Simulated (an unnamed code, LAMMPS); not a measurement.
# Ga2O3 with crystalline order left by the classical run (65 atoms) in motion, part 2 of 3

Aim: follow Ga2O3 with crystalline order left by the classical run (65 atoms) for a short time with forces from DFT, then look at structure and electrons in the last frame.

unnamed code; Kohn-Sham DFT, PBE, PAW (set soft_2), plane waves.

The cell: 26 Ga and 39 O. The quench rate of 100 K/ps is many orders above laboratory rates. The starting topology of bonds comes from the classical model. Only the Γ point is sampled, in a cell whose shortest periodic width is 9 Å.

So far. Step 3 (Single point at the start): Neighbours are counted within 2.48 Å (O-Ga).

## (4) Dynamics at 900 K

A Langevin thermostat couples each atom to a heat bath, at the price of damped dynamics. The time step is 1.0 fs.

Input file input.yaml:

```yaml
crystal:
  lattice:
    - [8.72035, 0.0, 0.0]
    - [0.0, 8.72035, 0.0]
    - [0.0, 0.0, 8.72035]
  atoms:
    [... the 65 atom lines of step 3 ...]
kpoints:
  mp_grid: { grid: [1, 1, 1] }
hamiltonian:
  xc: pbe
scf:
  occupations: { method: fermi_dirac, width: 0.078 }
output:
  forces: true
  stress: true
md:
  timestep: 1.0
  n_steps: 474
  ensemble: nvt_langevin
  temperature: 900
  initial_velocities: maxwell_boltzmann
  seed: 5532
```

Command:

```sh
$ dft run input.yaml --threads 4 --pin off --max-ram 8192MiB --backend cpu --events-out ev --progress --plain --runs-dir out
```

Numbers of over 12 decimals in the logs are rounded to 6 here.

The log of the run:

```text
Warning: md: disabling space-group detection — thermal motion breaks the input geometry's symmetry, so no spatial operation reduces the k-mesh or symmetrises the density; time reversal is kept, so that k and −k are solved as one point where they differ and the mesh holds both, and exact exchange and, on two spinor components, a DFT+U term hold to it where the run has them: [...]
Warning: output.stress: scf.convergence.dr2_threshold = 6.5e-8 eV (the default of an md: trajectory) is looser than the 6.5e-9 eV advised for a printed stress (1e-10 eV for each atom of the cell: 65). What an SCF threshold leaves in a stress goes as its square root, and in the free energy as the threshold itself, and one threshold admits the most on a small cell: [...]
[...]
Crystal: 65 atoms, lattice volume = 663.135 Å³
Basis set: ecut = 420 eV, 13037 PW (Γ), exchange–correlation on 120×120×120 points (8 copies of the dense FFT grid, shifted against one another)
Bands: 351, of which v1, the nominal top of the filled ones, is band 286 counted from 1 (285 counted from 0)
Symmetry: 1 space group operations
k-points: 1
[...]
SCF iter   1: F=—  HF=-120499.529410 eV  |F-HF|=—  |Δ(HF+E_count)|=         —  Δρ=3.00e-3  dr2=7.30e-2  ethr=1.77e-3  ⟨swp⟩=5.0  Hψ=1182  notcnv=0  defer=56
[...]
SCF iter   9: F=-120499.516278 eV  HF=-120499.516278 eV  |F-HF|=2.86e-8  |Δ(HF+E_count)|=   9.38e-8  Δρ=2.87e-6  dr2=4.32e-8  ethr=1.14e-11  ⟨swp⟩=4.0  Hψ=1138  notcnv=0
SCF 1 converged in 9 iterations: F = -120499.516278 eV  dr2 = 4.32e-8
[...]
md step     0: t =     0.00 fs  T =   886.2 K  F+E_penalty+E_count = -120499.51627822 eV  E_kin = 7.445376 eV  P_inst = 7.1298 GPa  (9 SCF iters)
[... from here on, the SCF cycles and remarks between the steps are left out ...]
md step     1: t =     1.00 fs  T =   893.0 K  F+E_penalty+E_count = -120499.53176987 eV  E_kin = 7.502896 eV  P_inst = 7.2060 GPa  (8 SCF iters)
md step     2: t =     2.00 fs  T =   882.9 K  F+E_penalty+E_count = -120499.46760027 eV  E_kin = 7.418138 eV  P_inst = 7.3159 GPa  (8 SCF iters)
md step     3: t =     3.00 fs  T =   890.7 K  F+E_penalty+E_count = -120499.32280420 eV  E_kin = 7.483943 eV  P_inst = 7.4967 GPa  (8 SCF iters)
md step     4: t =     4.00 fs  T =   871.1 K  F+E_penalty+E_count = -120499.09938703 eV  E_kin = 7.318620 eV  P_inst = 7.6814 GPa  (8 SCF iters)
md step     5: t =     5.00 fs  T =   838.3 K  F+E_penalty+E_count = -120498.80973319 eV  E_kin = 7.043546 eV  P_inst = 7.8882 GPa  (6 SCF iters)
md step     6: t =     6.00 fs  T =   808.3 K  F+E_penalty+E_count = -120498.46867712 eV  E_kin = 6.791325 eV  P_inst = 8.1343 GPa  (6 SCF iters)
md step     7: t =     7.00 fs  T =   752.7 K  F+E_penalty+E_count = -120498.08915531 eV  E_kin = 6.324146 eV  P_inst = 8.3719 GPa  (6 SCF iters)
md step     8: t =     8.00 fs  T =   733.8 K  F+E_penalty+E_count = -120497.68963330 eV  E_kin = 6.165730 eV  P_inst = 8.6666 GPa  (6 SCF iters)
md step     9: t =     9.00 fs  T =   706.8 K  F+E_penalty+E_count = -120497.28009398 eV  E_kin = 5.938679 eV  P_inst = 8.9622 GPa  (6 SCF iters)
md step    10: t =    10.00 fs  T =   674.3 K  F+E_penalty+E_count = -120496.87118180 eV  E_kin = 5.665219 eV  P_inst = 9.2611 GPa  (8 SCF iters)
md step    11: t =    11.00 fs  T =   635.6 K  F+E_penalty+E_count = -120496.47546817 eV  E_kin = 5.340408 eV  P_inst = 9.5310 GPa  (6 SCF iters)
md step    12: t =    12.00 fs  T =   601.3 K  F+E_penalty+E_count = -120496.11644240 eV  E_kin = 5.052331 eV  P_inst = 9.7744 GPa  (6 SCF iters)
md step    13: t =    13.00 fs  T =   549.0 K  F+E_penalty+E_count = -120495.81727471 eV  E_kin = 4.612759 eV  P_inst = 9.9516 GPa  (6 SCF iters)
md step    14: t =    14.00 fs  T =   530.1 K  F+E_penalty+E_count = -120495.58154376 eV  E_kin = 4.453588 eV  P_inst = 10.1205 GPa  (6 SCF iters)
md step    15: t =    15.00 fs  T =   484.3 K  F+E_penalty+E_count = -120495.41507178 eV  E_kin = 4.069179 eV  P_inst = 10.2015 GPa  (6 SCF iters)
md step    16: t =    16.00 fs  T =   479.7 K  F+E_penalty+E_count = -120495.31608328 eV  E_kin = 4.030419 eV  P_inst = 10.2992 GPa  (6 SCF iters)
md step    17: t =    17.00 fs  T =   470.9 K  F+E_penalty+E_count = -120495.26483167 eV  E_kin = 3.956625 eV  P_inst = 10.3663 GPa  (6 SCF iters)
md step    18: t =    18.00 fs  T =   471.9 K  F+E_penalty+E_count = -120495.23655312 eV  E_kin = 3.964471 eV  P_inst = 10.4316 GPa  (6 SCF iters)
md step    19: t =    19.00 fs  T =   476.6 K  F+E_penalty+E_count = -120495.22407927 eV  E_kin = 4.004637 eV  P_inst = 10.4831 GPa  (6 SCF iters)
md step    20: t =    20.00 fs  T =   495.4 K  F+E_penalty+E_count = -120495.23036935 eV  E_kin = 4.162262 eV  P_inst = 10.5248 GPa  (8 SCF iters)
md step    21: t =    21.00 fs  T =   496.1 K  F+E_penalty+E_count = -120495.24713383 eV  E_kin = 4.168433 eV  P_inst = 10.5286 GPa  (6 SCF iters)
md step    22: t =    22.00 fs  T =   496.1 K  F+E_penalty+E_count = -120495.26601988 eV  E_kin = 4.168270 eV  P_inst = 10.5264 GPa  (6 SCF iters)
md step    23: t =    23.00 fs  T =   484.9 K  F+E_penalty+E_count = -120495.28625825 eV  E_kin = 4.074407 eV  P_inst = 10.5065 GPa  (6 SCF iters)
[...]
md step   467: t =   467.00 fs  T =  1182.7 K  F+E_penalty+E_count = -120494.14997886 eV  E_kin = 9.936577 eV  P_inst = 13.1906 GPa  (6 SCF iters)
md step   468: t =   468.00 fs  T =  1166.7 K  F+E_penalty+E_count = -120494.07330058 eV  E_kin = 9.802269 eV  P_inst = 13.2105 GPa  (6 SCF iters)
md step   469: t =   469.00 fs  T =  1147.0 K  F+E_penalty+E_count = -120493.97583938 eV  E_kin = 9.636571 eV  P_inst = 13.2321 GPa  (6 SCF iters)
md step   470: t =   470.00 fs  T =  1128.1 K  F+E_penalty+E_count = -120493.87253144 eV  E_kin = 9.478369 eV  P_inst = 13.2486 GPa  (8 SCF iters)
md step   471: t =   471.00 fs  T =  1079.3 K  F+E_penalty+E_count = -120493.77172480 eV  E_kin = 9.067929 eV  P_inst = 13.2255 GPa  (6 SCF iters)
md step   472: t =   472.00 fs  T =  1060.6 K  F+E_penalty+E_count = -120493.67807127 eV  E_kin = 8.911433 eV  P_inst = 13.2462 GPa  (6 SCF iters)
md step   473: t =   473.00 fs  T =  1088.6 K  F+E_penalty+E_count = -120493.59225962 eV  E_kin = 9.146416 eV  P_inst = 13.3271 GPa  (6 SCF iters)
md step   474: t =   474.00 fs  T =  1055.2 K  F+E_penalty+E_count = -120493.53336129 eV  E_kin = 8.865623 eV  P_inst = 13.3112 GPa  (8 SCF iters)
SCF converged after 8 iterations
Free energy (F): -120493.533361 eV
[...]
Internal energy: -120493.531793 eV  (E = F + TS)
E sigma→0 (E₀):  -120493.532577 eV
Entropy (-TS):   -0.001568 eV (-0.024 meV/atom)
Fermi energy:    10.122268 eV
[...]
--- Forces (eV/Å), atoms counted from 1 ---
  atom   1  Ga     2.30823458    -0.25199014    -0.66059183
  atom   2  Ga    -0.64850646     1.63378436    -1.15216741
  atom   3  Ga     0.55757227     0.86510855    -0.86739886
  atom   4  Ga    -0.62828374    -0.71465417    -0.47064124
  atom   5  Ga     1.27470908     0.98226468     1.07069483
  atom   6  Ga    -0.38945268     0.43385522    -1.50482493
  atom   7  Ga     1.08565226    -0.66757741     0.69606919
  atom   8  Ga    -1.90858531     0.71408616     0.71599472
  atom   9  Ga    -1.13346351    -0.23316365    -0.17133459
  atom  10  Ga     0.01294224    -0.25127170    -1.40040956
  atom  11  Ga    -0.62365318     0.13479754     0.74617105
  atom  12  Ga     3.00937410     1.10804525    -1.49730115
  atom  13  Ga     0.24967168    -1.71858336     0.08110959
  atom  14  Ga    -0.24401263     0.77825870     0.53664654
[...]
atom  64  O     -1.95027181     0.81844290     3.74633954
  atom  65  O     -0.61745765     0.43628738    -2.29703762
  max |Σ_I F_I| component: 3.93e-5 eV/Å
--- Stress (GPa, compression-positive) ---
       11.511707       2.178183      -4.198946
        2.178182      13.888433       2.966275
       -4.198947       2.966275      10.249412
  P = ⅓ Tr σ = 11.8832 GPa (118.832 kbar)
--- MD trajectory: 474 steps, t = 0.0 → 474.0 fs ---
  final state: T = 1055.2 K   F+E_penalty+E_count = -120493.53336129 eV   E_kin = 8.865623 eV
```

The job ended after 34 min (4 threads of Arm Neoverse V2, shared host; peak memory 1 GiB).

The program notes that the SCF threshold is loose for the stress and it switched symmetry off.

The trajectory, sampled:

| time (fs) | T (K) | potential (meV/atom) |
| --- | --- | --- |
| 0.0 | 886 | 0.0 |
| 32.0 | 481 | 68.5 |
| 63.0 | 709 | 61.5 |
| 95.0 | 724 | 78.8 |
| 126.0 | 935 | 58.9 |
| 158.0 | 797 | 91.1 |
| 190.0 | 794 | 104.9 |
| 221.0 | 856 | 81.1 |
| 253.0 | 957 | 88.4 |
| 284.0 | 900 | 96.2 |
| 316.0 | 871 | 104.9 |
| 348.0 | 995 | 102.5 |
| 379.0 | 989 | 116.1 |
| 411.0 | 880 | 129.9 |
| 442.0 | 1077 | 98.6 |
| 474.0 | 1055 | 92.0 |

Mean square displacement from the first frame to the last: Ga 0.057 Å², O 0.062 Å².

The mean square displacement by time lag:

```csv
time lag (fs),Ga (Å²),O (Å²)
1.0,3.0e-5,1.3e-4
10.0,0.00285,0.0118
20.0,0.0103,0.0368
30.0,0.0202,0.0586
40.0,0.0308,0.0711
50.0,0.0408,0.0779
60.0,0.0494,0.0830
69.0,0.0556,0.0866
79.0,0.0607,0.0889
89.0,0.0644,0.0899
99.0,0.0668,0.0909
109.0,0.0686,0.0924
119.0,0.0701,0.0940
128.0,0.0712,0.0953
138.0,0.0722,0.0965
148.0,0.0729,0.0969
158.0,0.0733,0.0966
168.0,0.0735,0.0957
178.0,0.0736,0.0947
187.0,0.0736,0.0948
197.0,0.0735,0.0962
207.0,0.0733,0.0981
217.0,0.0730,0.0992
227.0,0.0730,0.0994
237.0,0.0731,0.0989
```

Over the second half of 474 fs the temperature averages 956 K with swings of 101 K r.m.s. From first frame to last O has the largest mean square displacement, 0.062 Å² at the end; the farthest move is 0.47 Å. The count of bonds goes from 145 in the first frame to 143 in the last, by one set of cutoffs: 4 pairs passed out of them and 2 came within. The run spans 0.47 ps, too short for its means to be equilibrium values.

## (5) Local order late in the run

The g(r) is a mean over the second half; what follows it is taken at the last frame.

Bonds before and after, by the cutoffs listed below:

```csv
pair,bonds before,bonds after,mean before (Å),mean after (Å),spread before (Å),spread after (Å)
O-Ga,145,143,2.001,1.993,0.124,0.146
```

Density 6.10 g/cm³, 10.20 Å³ an atom.

Mean of 14 frames. g(r), total and by pair (bins of 0.1 Å):

```
r (Å)  total   O-O  O-Ga  Ga-Ga
 1.55   0.00  0.00  0.00   0.00
 1.65   0.06  0.00  0.12   0.00
 1.75   0.83  0.00  1.74   0.00
 1.85   2.53  0.00  5.27   0.00
 1.95   2.56  0.00  5.34   0.00
 2.05   1.56  0.00  3.25   0.00
 2.15   0.72  0.00  1.49   0.00
 2.25   0.47  0.04  0.94   0.00
 2.35   0.33  0.21  0.53   0.00
 2.45   0.43  0.82  0.29   0.00
 2.55   0.78  1.85  0.24   0.00
 2.65   1.05  2.61  0.19   0.11
 2.75   1.32  3.11  0.14   0.83
 2.85   1.50  2.92  0.29   1.91
 2.95   1.42  2.45  0.27   2.54
 3.05   1.28  1.81  0.39   2.77
 3.15   1.16  1.34  0.46   2.85
 3.25   1.01  0.88  0.68   2.33
 3.35   0.99  0.67  0.90   2.00
 3.45   1.01  0.51  1.14   1.76
 3.55   0.94  0.39  1.24   1.27
 3.65   0.92  0.45  1.22   1.10
 3.75   0.87  0.49  1.15   0.89
 3.85   0.73  0.62  0.85   0.58
 3.95   0.74  0.69  0.86   0.48
 4.05   0.75  0.65  0.88   0.56
 4.15   0.77  0.56  1.06   0.36
 4.25   0.92  0.54  1.39   0.38
 4.35   1.07  0.57  1.65   0.44
```

Bonds by pair of elements; cutoffs follow the first minimum of g(r), held within bounds set by covalent radii, and pairs that aren't listed don't count as bonded:

```
pair A-B  cutoff (Å)  bonds  mean length (Å)  spread (Å)  shortest (Å)  B about A  A about B
    O-Ga         2.5    143             1.99       0.146          1.74       3.67        5.5
```

How many atoms have how many bonded neighbours:

```
element  mean   3   4  5   6  7
     Ga   5.5   0   5  4  16  1
      O  3.67  15  22  2   0  0
```

Bond angles, per cent of each kind in bins of 5°:

```csv
angle (°),O-Ga-O,Ga-O-Ga
60–65,0.3,0.0
65–70,0.3,0.0
70–75,3.6,0.0
75–80,10.0,0.0
80–85,13.3,1.5
85–90,13.0,9.1
90–95,11.8,18.8
95–100,10.3,15.7
100–105,6.0,7.6
105–110,4.5,11.7
110–115,2.4,5.1
115–120,1.8,6.6
120–125,1.8,5.6
125–130,1.8,3.5
130–135,0.9,2.5
135–140,0.6,0.5
140–145,0.9,0.5
145–150,0.6,1.5
150–155,1.5,3.0
155–160,2.7,3.5
160–165,4.8,0.5
165–170,3.3,0.5
170–175,3.3,1.0
175–180,0.3,1.0
```

Bond angles (no mean is given where the spread exceeds 20°):

```
  angle  count  mean (°)  spread (°)
 O-Ga-O    331         -           -
Ga-O-Ga    197         -           -
```

Oxygen atoms by the number of network formers (Si, P, Ge, B, Al, As, Ga) bound to them:

```csv
network formers bound to O,O atoms,per cent
0,0,0
1,0,0
2,0,0
3,15,38.5
4,22,56.4
5,2,5.1
```

Network units: each former by its oxygen neighbours and how many of them bridge to another former:

| former | O neighbours | bridging O | atoms |
| --- | --- | --- | --- |
| Ga | 4 | 4 | 5 |
| Ga | 5 | 5 | 4 |
| Ga | 6 | 6 | 16 |
| Ga | 7 | 7 | 1 |

Bond length by coordination (bonds to H left out):

| element | coordination | atoms | mean bond length (Å) |
| --- | --- | --- | --- |
| Ga | 4 | 5 | 1.88 |
| Ga | 5 | 4 | 1.96 |
| Ga | 6 | 16 | 2.02 |
| Ga | 7 | 1 | 2.08 |
| O | 3 | 15 | 1.90 |
| O | 4 | 22 | 2.02 |
| O | 5 | 2 | 2.13 |

For some of the pairs, g(r) has its first main peak near 2.8 Å (O-O) and 1.9 Å (O-Ga). By these cutoffs 62 % of Ga atoms have 6 and 56 % of O atoms have 4 bonded neighbours. 0 % of the oxygens bridge two formers (Ga) and 0 % are non-bridging; 38 % join three; 56 % join four; 5 % join five. The commonest Ga unit has 6 oxygens, 6 of them shared with other formers (16 of 26 atoms). Bonds at O atoms with 3 neighbours average 1.90 Å, against 2.02 Å at those with 4.

(Continued in part 3 of 3.)

[Logs are printed without paths, hosts, clocks, repeated set-up lines and the standing remarks that a program may print on its own settings, such as how far it seeks lower states.]

[Hosts, paths, dates, database ids (printed as entryN), source tags and the programs' standing remarks are cut or masked in the printed files.]
